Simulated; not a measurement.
# H in Nb(100), 2x2: scattering by a point defect, part 2 of 3

How strong a scatterer is H in Nb(100), 2x2, and does relaxation matter?

unnamed code; plane-wave DFT, PBE, PAW files; ballistic transport by layer matching (Landauer), zero bias; PAW set soft_1 (the session's first sound run).

So far, resistivity per at.% scaled from this dense plane, with the factor 3/4 for isotropic scattering (µΩ cm): step 3 (resistance at ideal sites) 0.476.

## Step 4: Relaxing the neighbours

The neighbours of the defect are let go while the lead's layers stay on their sites, since a lead must repeat to 0.01 Å.

This step: plane-wave DFT, PBE, PAW files; relaxation with the lead's layers held; PAW set soft_1.

input.yaml

```yaml
crystal:
  lattice:
    - [6.6126, 0.0, 0.0]
    - [0.0, 6.6126, 0.0]
    - [0.0, 0.0, 29.7567]
  atoms:
    - { symbol: Nb, position: [0.0, 0.0, 0.0277777778] }
    - { symbol: Nb, position: [0.0, 0.5, 0.0277777778] }
    - { symbol: Nb, position: [0.5, 0.0, 0.0277777778] }
    - { symbol: Nb, position: [0.5, 0.5, 0.0277777778] }
    - { symbol: Nb, position: [0.25, 0.25, 0.0833333333] }
    - { symbol: Nb, position: [0.25, 0.75, 0.0833333333] }
    - { symbol: Nb, position: [0.75, 0.25, 0.0833333333] }
    - { symbol: Nb, position: [0.75, 0.75, 0.0833333333] }
    - { symbol: Nb, position: [0.0, 0.0, 0.1388888889] }
    - { symbol: Nb, position: [0.0, 0.5, 0.1388888889] }
    - { symbol: Nb, position: [0.5, 0.0, 0.1388888889] }
    - { symbol: Nb, position: [0.5, 0.5, 0.1388888889] }
    - { symbol: Nb, position: [0.25, 0.25, 0.1944444444] }
    - { symbol: Nb, position: [0.25, 0.75, 0.1944444444] }
    - { symbol: Nb, position: [0.75, 0.25, 0.1944444444] }
    - { symbol: Nb, position: [0.75, 0.75, 0.1944444444] }
    - { symbol: Nb, position: [0.0, 0.0, 0.25] }
    - { symbol: Nb, position: [0.0, 0.5, 0.25] }
    - { symbol: Nb, position: [0.5, 0.0, 0.25] }
    - { symbol: Nb, position: [0.5, 0.5, 0.25] }
    - { symbol: Nb, position: [0.25, 0.25, 0.3055555556] }
    - { symbol: Nb, position: [0.25, 0.75, 0.3055555556] }
    - { symbol: Nb, position: [0.75, 0.25, 0.3055555556] }
    - { symbol: Nb, position: [0.75, 0.75, 0.3055555556] }
    - { symbol: Nb, position: [0.0, 0.0, 0.3611111111] }
    - { symbol: Nb, position: [0.0, 0.5, 0.3611111111] }
    - { symbol: Nb, position: [0.5, 0.0, 0.3611111111] }
    - { symbol: Nb, position: [0.5, 0.5, 0.3611111111] }
    - { symbol: Nb, position: [0.25, 0.25, 0.4166666667] }
    - { symbol: Nb, position: [0.25, 0.75, 0.4166666667] }
    - { symbol: Nb, position: [0.75, 0.25, 0.4166666667] }
    - { symbol: Nb, position: [0.75, 0.75, 0.4166666667] }
    - { symbol: Nb, position: [0.0, 0.0, 0.4722222222] }
    - { symbol: Nb, position: [0.0, 0.5, 0.4722222222] }
    - { symbol: Nb, position: [0.5, 0.0, 0.4722222222] }
    - { symbol: Nb, position: [0.5, 0.5, 0.4722222222] }
    - { symbol: Nb, position: [0.25, 0.25, 0.5277777778] }
    - { symbol: Nb, position: [0.25, 0.75, 0.5277777778] }
    - { symbol: Nb, position: [0.75, 0.25, 0.5277777778] }
    - { symbol: Nb, position: [0.75, 0.75, 0.5277777778] }
    - { symbol: Nb, position: [0.0, 0.0, 0.5833333333] }
    - { symbol: Nb, position: [0.0, 0.5, 0.5833333333] }
    - { symbol: Nb, position: [0.5, 0.0, 0.5833333333] }
    - { symbol: Nb, position: [0.5, 0.5, 0.5833333333] }
    - { symbol: Nb, position: [0.25, 0.25, 0.6388888889] }
    - { symbol: Nb, position: [0.25, 0.75, 0.6388888889] }
    - { symbol: Nb, position: [0.75, 0.25, 0.6388888889] }
    - { symbol: Nb, position: [0.75, 0.75, 0.6388888889] }
    - { symbol: Nb, position: [0.0, 0.0, 0.6944444444] }
    - { symbol: Nb, position: [0.0, 0.5, 0.6944444444] }
    - { symbol: Nb, position: [0.5, 0.0, 0.6944444444] }
    - { symbol: Nb, position: [0.5, 0.5, 0.6944444444] }
    - { symbol: H, position: [0.5, 0.5, 0.5277777778] }
    - { symbol: Nb, position: [0.25, 0.25, 0.75] }
    - { symbol: Nb, position: [0.25, 0.75, 0.75] }
    - { symbol: Nb, position: [0.75, 0.25, 0.75] }
    - { symbol: Nb, position: [0.75, 0.75, 0.75] }
    - { symbol: Nb, position: [0.0, 0.0, 0.8055555556] }
    - { symbol: Nb, position: [0.0, 0.5, 0.8055555556] }
    - { symbol: Nb, position: [0.5, 0.0, 0.8055555556] }
    - { symbol: Nb, position: [0.5, 0.5, 0.8055555556] }
    - { symbol: Nb, position: [0.25, 0.25, 0.8611111111] }
    - { symbol: Nb, position: [0.25, 0.75, 0.8611111111] }
    - { symbol: Nb, position: [0.75, 0.25, 0.8611111111] }
    - { symbol: Nb, position: [0.75, 0.75, 0.8611111111] }
    - { symbol: Nb, position: [0.0, 0.0, 0.9166666667] }
    - { symbol: Nb, position: [0.0, 0.5, 0.9166666667] }
    - { symbol: Nb, position: [0.5, 0.0, 0.9166666667] }
    - { symbol: Nb, position: [0.5, 0.5, 0.9166666667] }
    - { symbol: Nb, position: [0.25, 0.25, 0.9722222222] }
    - { symbol: Nb, position: [0.25, 0.75, 0.9722222222] }
    - { symbol: Nb, position: [0.75, 0.25, 0.9722222222] }
    - { symbol: Nb, position: [0.75, 0.75, 0.9722222222] }
kpoints:
  mp_grid: { grid: [4, 4, 1] }
hamiltonian:
  xc: pbe
  pseudopotentials: { kind: paw, paw: { folder: soft_1 } }
scf:
  occupations: { method: fermi_dirac, width: 0.1 }
relax:
  f_tol: 0.03
  max_steps: 40
  constraints:
    - { sites: [0, 1, 2, 3, 4, 5, 6, 7, 8, 9, 10, 11, 12, 13, 14, 15, 16, 17, 18, 19, 53, 54, 55, 56, 57, 58, 59, 60, 61, 62, 63, 64, 65, 66, 67, 68, 69, 70, 71, 72] }
```

On the command line:

```
$ dft run input.yaml --threads 4 --pin off --max-ram 15360MiB --backend cpu --events-out ev --progress --plain --runs-dir out
```

Numbers of over 12 decimals in the logs are rounded to 6 here.

What it wrote:

```text
Warning: crystal.symmetry: narrowed to the stabiliser of the relax constraints — unitary ops 16 → 8; lowered at sites 20, 21, 22, 23, 53, 54, 55, 56 (the operations that carried what is held of a site onto what its image site leaves free; the constrained walk keeps no symmetry that its constraints do not admit)
[...]
Crystal: 73 atoms, lattice volume = 1301.156 Å³
Basis set: ecut = 420 eV, 25467 PW (Γ), exchange–correlation on 90×90×400 points (8 copies of the dense FFT grid, shifted against one another)
Bands: 563, of which v1, the nominal top of the filled ones, is band 469 counted from 1 (468 counted from 0)
Symmetry: 8 space group operations
k-points: 6 of 16
[...]
SCF iter   1: F=—  HF=-327819.417692 eV  |F-HF|=—  |Δ(HF+E_count)|=         —  Δρ=8.04e-2  dr2=7.65e2  ethr=3.10e-3  ⟨swp⟩=6.3  Hψ=14890  notcnv=0
[...]
SCF iter   8: F=-327783.939975 eV  HF=-327783.939976 eV  |F-HF|=8.68e-7  |Δ(HF+E_count)|=   6.28e-7  Δρ=3.43e-6  dr2=9.46e-7  ethr=2.40e-9  ⟨swp⟩=3.0  Hψ=7380  notcnv=0
SCF 1 converged in 8 iterations: F = -327783.939975 eV  dr2 = 9.46e-7
[...]
relax step   1: F+E_penalty+E_count = -327783.93997483 eV  Δ(F+E_penalty+E_count) = +0.000e0 eV  max|allowed force component| = 3.111e0 eV/Å  Δτ_max = 0.0000 Å  (8 SCF iters, dr2 threshold 2.25e-5 eV, accepted)
[...]
iter 1 solved again at ethr=1.03e-3 eV; its pass at ethr=3.10e-3 eV (dr2=9.69e0 eV) is discarded
[...]
SCF iter   6: F=-327784.432966 eV  HF=-327784.432967 eV  |F-HF|=1.17e-7  |Δ(HF+E_count)|=   1.81e-7  Δρ=5.15e-6  dr2=3.77e-7  ethr=1.43e-9  ⟨swp⟩=1.0  Hψ=8772  notcnv=0
SCF 2 converged in 6 iterations: F = -327784.432966 eV  dr2 = 3.77e-7
relax step   2: F+E_penalty+E_count = -327784.43296640 eV  Δ(F+E_penalty+E_count) = -4.930e-1 eV  max|allowed force component| = 2.820e-1 eV/Å  Δτ_max = 0.1934 Å  (6 SCF iters, dr2 threshold 1.00e-4 eV, accepted)
SCF iter   1: F=—  HF=-327784.509825 eV  |F-HF|=—  |Δ(HF+E_count)|=         —  Δρ=4.17e-3  dr2=2.12e0  ethr=2.58e-3  ⟨swp⟩=2.7  Hψ=4657  notcnv=0  defer=16
[...]
SCF iter   6: F=-327784.440809 eV  HF=-327784.440809 eV  |F-HF|=4.95e-7  |Δ(HF+E_count)|=   9.00e-8  Δρ=3.82e-6  dr2=6.06e-7  ethr=5.31e-10  ⟨swp⟩=3.2  Hψ=9091  notcnv=0
SCF 3 converged in 6 iterations: F = -327784.440809 eV  dr2 = 6.06e-7
relax step   3: F+E_penalty+E_count = -327784.44080866 eV  Δ(F+E_penalty+E_count) = -7.842e-3 eV  max|allowed force component| = 1.868e-1 eV/Å  Δτ_max = 0.0686 Å  (6 SCF iters, dr2 threshold 4.97e-6 eV, accepted)
[...]
relax step   4: F+E_penalty+E_count = -327784.46228353 eV  Δ(F+E_penalty+E_count) = -2.147e-2 eV  max|allowed force component| = 1.621e-2 eV/Å  Δτ_max = 0.0343 Å  (6 SCF iters, dr2 threshold 2.18e-6 eV, accepted)
[...]
SCF iter   7: F=-327784.462284 eV  HF=-327784.462284 eV  |F-HF|=0.00e0  |Δ(HF+E_count)|=  5.82e-11  Δρ=3.79e-9  dr2=6.97e-14  ethr=1.00e-12  ⟨swp⟩=1.0  Hψ=6770  notcnv=0
SCF 5 converged in 7 iterations: F = -327784.462284 eV  dr2 = 6.97e-14
relax step   5: F+E_penalty+E_count = -327784.46228356 eV  Δ(F+E_penalty+E_count) = -3.492e-8 eV  max|allowed force component| = 1.619e-2 eV/Å  Δτ_max = 0.0000 Å  (7 SCF iters, accepted)
SCF converged after 7 iterations
Free energy (F): -327784.462284 eV
[...]
Internal energy: -327781.000826 eV  (E = F + TS)
E sigma→0 (E₀):  -327782.731555 eV
Entropy (-TS):   -3.461457 eV (-47.417 meV/atom)
Fermi energy:    17.750547 eV
[...]
--- Forces (eV/Å), atoms counted from 1 ---
  atom   1  Nb    -0.00000000     0.00000000    -0.00241214
  atom   2  Nb    -0.00000000     0.00000000    -0.00219823
  atom   3  Nb     0.00000000     0.00000000    -0.00219823
  atom   4  Nb     0.00000000     0.00000000    -0.00231693
  atom   5  Nb    -0.00078757    -0.00078757     0.00147671
  atom   6  Nb    -0.00078757     0.00078757     0.00147671
  atom   7  Nb     0.00078757    -0.00078757     0.00147671
  atom   8  Nb     0.00078757     0.00078757     0.00147671
  atom   9  Nb    -0.00000000     0.00000000    -0.00948443
  atom  10  Nb    -0.00000000     0.00000000     0.00168664
  atom  11  Nb     0.00000000     0.00000000     0.00168664
  atom  12  Nb    -0.00000000     0.00000000    -0.00421904
  atom  13  Nb     0.00401977     0.00401977    -0.02968932
  atom  14  Nb     0.00401977    -0.00401977    -0.02968932
  atom  15  Nb    -0.00401977     0.00401977    -0.02968932
  atom  16  Nb    -0.00401977    -0.00401977    -0.02968932
  atom  17  Nb    -0.00000000     0.00000000    -0.03051339
  atom  18  Nb    -0.00000000     0.00000000    -0.11139200
  atom  19  Nb    -0.00000000     0.00000000    -0.11139200
  atom  20  Nb    -0.00000000     0.00000000    -0.06670971
  atom  21  Nb     0.00711532     0.00711532     0.00511699
  atom  22  Nb     0.00711532    -0.00711532     0.00511699
  atom  23  Nb    -0.00711532     0.00711532     0.00511699
  atom  24  Nb    -0.00711532    -0.00711532     0.00511699
  atom  25  Nb    -0.00000000     0.00000000     0.00582631
  atom  26  Nb    -0.00000000     0.00000000    -0.00229931
  atom  27  Nb    -0.00000000     0.00000000    -0.00229931
  atom  28  Nb     0.00000000     0.00000000    -0.01618887
  atom  29  Nb    -0.01093827    -0.01093827    -0.00106148
  atom  30  Nb    -0.01093827     0.01093827    -0.00106148
  atom  31  Nb     0.01093827    -0.01093827    -0.00106148
  atom  32  Nb     0.01093827     0.01093827    -0.00106148
  atom  33  Nb    -0.00000000     0.00000000    -0.00727349
  atom  34  Nb     0.00000000     0.00000000    -0.00107556
  atom  35  Nb     0.00000000     0.00000000    -0.00107556
  atom  36  Nb     0.00000000     0.00000000    -0.00523543
  atom  37  Nb     0.00707116     0.00707116     0.00410859
  atom  38  Nb     0.00707116    -0.00707116     0.00410859
  atom  39  Nb    -0.00707116     0.00707116     0.00410859
  atom  40  Nb    -0.00707116    -0.00707116     0.00410859
[...]
atom  62  Nb     0.00225822     0.00225822     0.00679434
  atom  63  Nb     0.00225822    -0.00225822     0.00679434
  atom  64  Nb    -0.00225822     0.00225822     0.00679434
  atom  65  Nb    -0.00225822    -0.00225822     0.00679434
  atom  66  Nb    -0.00000000     0.00000000     0.00243564
  atom  67  Nb    -0.00000000     0.00000000    -0.00836424
  atom  68  Nb     0.00000000     0.00000000    -0.00836424
  atom  69  Nb     0.00000000     0.00000000    -0.00260841
  atom  70  Nb    -0.00092432    -0.00092432     0.00485183
  atom  71  Nb    -0.00092432     0.00092432     0.00485183
  atom  72  Nb     0.00092432    -0.00092432     0.00485183
  atom  73  Nb     0.00092432     0.00092432     0.00485183
  max |Σ_I F_I| component: 2.01e-7 eV/Å
--- Relaxed structure (5 steps of the walk, 5 accepted, 0 SCFs on fresh bases) ---
  F+E_penalty+E_count = -327784.46228356 eV   max|allowed force component| = 1.619e-2 eV/Å
  atoms:
    - { symbol: Nb, position: [0.0, 0.0, 0.027778] }
    - { symbol: Nb, position: [0.0, 0.500000, 0.027778] }
    - { symbol: Nb, position: [0.500000, 0.0, 0.027778] }
    - { symbol: Nb, position: [0.500000, 0.500000, 0.027778] }
    - { symbol: Nb, position: [0.250000, 0.250000, 0.083333] }
    - { symbol: Nb, position: [0.250000, 0.750000, 0.083333] }
    - { symbol: Nb, position: [0.750000, 0.250000, 0.083333] }
    - { symbol: Nb, position: [0.750000, 0.750000, 0.083333] }
    - { symbol: Nb, position: [0.0, 0.0, 0.138889] }
    - { symbol: Nb, position: [0.0, 0.500000, 0.138889] }
    - { symbol: Nb, position: [0.500000, 0.0, 0.138889] }
    - { symbol: Nb, position: [0.500000, 0.500000, 0.138889] }
    - { symbol: Nb, position: [0.250000, 0.250000, 0.194444] }
    - { symbol: Nb, position: [0.250000, 0.750000, 0.194444] }
    - { symbol: Nb, position: [0.750000, 0.250000, 0.194444] }
    - { symbol: Nb, position: [0.750000, 0.750000, 0.194444] }
    - { symbol: Nb, position: [0.0, 0.0, 0.250000] }
    - { symbol: Nb, position: [0.0, 0.500000, 0.250000] }
    - { symbol: Nb, position: [0.500000, 0.0, 0.250000] }
    - { symbol: Nb, position: [0.500000, 0.500000, 0.250000] }
    - { symbol: Nb, position: [0.249809, 0.249809, 0.305077] }
    - { symbol: Nb, position: [0.249809, 0.750191, 0.305077] }
    - { symbol: Nb, position: [0.750191, 0.249809, 0.305077] }
    - { symbol: Nb, position: [0.750191, 0.750191, 0.305077] }
    - { symbol: Nb, position: [0, 0.0, 0.360933] }
    - { symbol: Nb, position: [0, 0.500000, 0.360470] }
    - { symbol: Nb, position: [0.500000, 0.0, 0.360470] }
    - { symbol: Nb, position: [0.500000, 0.500000, 0.359382] }
    - { symbol: Nb, position: [0.249165, 0.249165, 0.415594] }
    - { symbol: Nb, position: [0.249165, 0.750835, 0.415594] }
    - { symbol: Nb, position: [0.750835, 0.249165, 0.415594] }
    - { symbol: Nb, position: [0.750835, 0.750835, 0.415594] }
    - { symbol: Nb, position: [0, 0.0, 0.472715] }
    - { symbol: Nb, position: [0, 0.500000, 0.472007] }
    - { symbol: Nb, position: [0.500000, 0.0, 0.472007] }
    - { symbol: Nb, position: [0.500000, 0.500000, 0.466024] }
    - { symbol: Nb, position: [0.249424, 0.249424, 0.527586] }
    - { symbol: Nb, position: [0.249424, 0.750576, 0.527586] }
    - { symbol: Nb, position: [0.750576, 0.249424, 0.527586] }
    - { symbol: Nb, position: [0.750576, 0.750576, 0.527586] }
[...]
- { symbol: H, position: [0.500000, 0.500000, 0.527574] }
[...]
- { symbol: Nb, position: [0.250000, 0.250000, 0.861111] }
    - { symbol: Nb, position: [0.250000, 0.750000, 0.861111] }
    - { symbol: Nb, position: [0.750000, 0.250000, 0.861111] }
    - { symbol: Nb, position: [0.750000, 0.750000, 0.861111] }
    - { symbol: Nb, position: [0.0, 0.0, 0.916667] }
    - { symbol: Nb, position: [0.0, 0.500000, 0.916667] }
    - { symbol: Nb, position: [0.500000, 0.0, 0.916667] }
    - { symbol: Nb, position: [0.500000, 0.500000, 0.916667] }
    - { symbol: Nb, position: [0.250000, 0.250000, 0.972222] }
    - { symbol: Nb, position: [0.250000, 0.750000, 0.972222] }
    - { symbol: Nb, position: [0.750000, 0.250000, 0.972222] }
    - { symbol: Nb, position: [0.750000, 0.750000, 0.972222] }
```

Run time: 16 min. Hardware: 4 threads of Arm Neoverse V1, shared host; peak memory 9 GiB; 63 min of CPU time.

The steps of the relaxation:

```tsv
step	energy less that of the first step (eV)	largest force component (eV/Å)
1	0.0000	3.1105
2	-0.4930	0.2820
3	-0.5008	0.1868
4	-0.5223	0.0162
5	-0.5223	0.0162
```

The atoms that moved most (Å):

```tsv
atom	dx	dy	dz	length
Nb36	0.000	0.000	-0.184	0.184
Nb44	0.000	0.000	0.172	0.172
Nb28	0.000	0.000	-0.051	0.051
Nb52	0.000	0.000	0.042	0.042
Nb29	-0.006	-0.006	-0.032	0.033
Nb30	-0.006	0.006	-0.032	0.033
Nb31	0.006	-0.006	-0.032	0.033
Nb32	0.006	0.006	-0.032	0.033
```

Numbers from this step:

```
free energy             : -327784.4623 eV
energy at zero smearing : -327782.7316 eV
```

The largest force component on a free atom ends at 0.016 eV/Å, under the tolerance of 0.03, after 5 steps.

[end of part 2 of 3]

[Logs are printed without paths, hosts, clocks, repeated set-up lines and the standing remarks that a program may print on its own settings, such as how far it seeks lower states.]

[Hosts, paths, dates, database ids (printed as entryN), source tags and the programs' standing remarks are cut or masked in the printed files.]
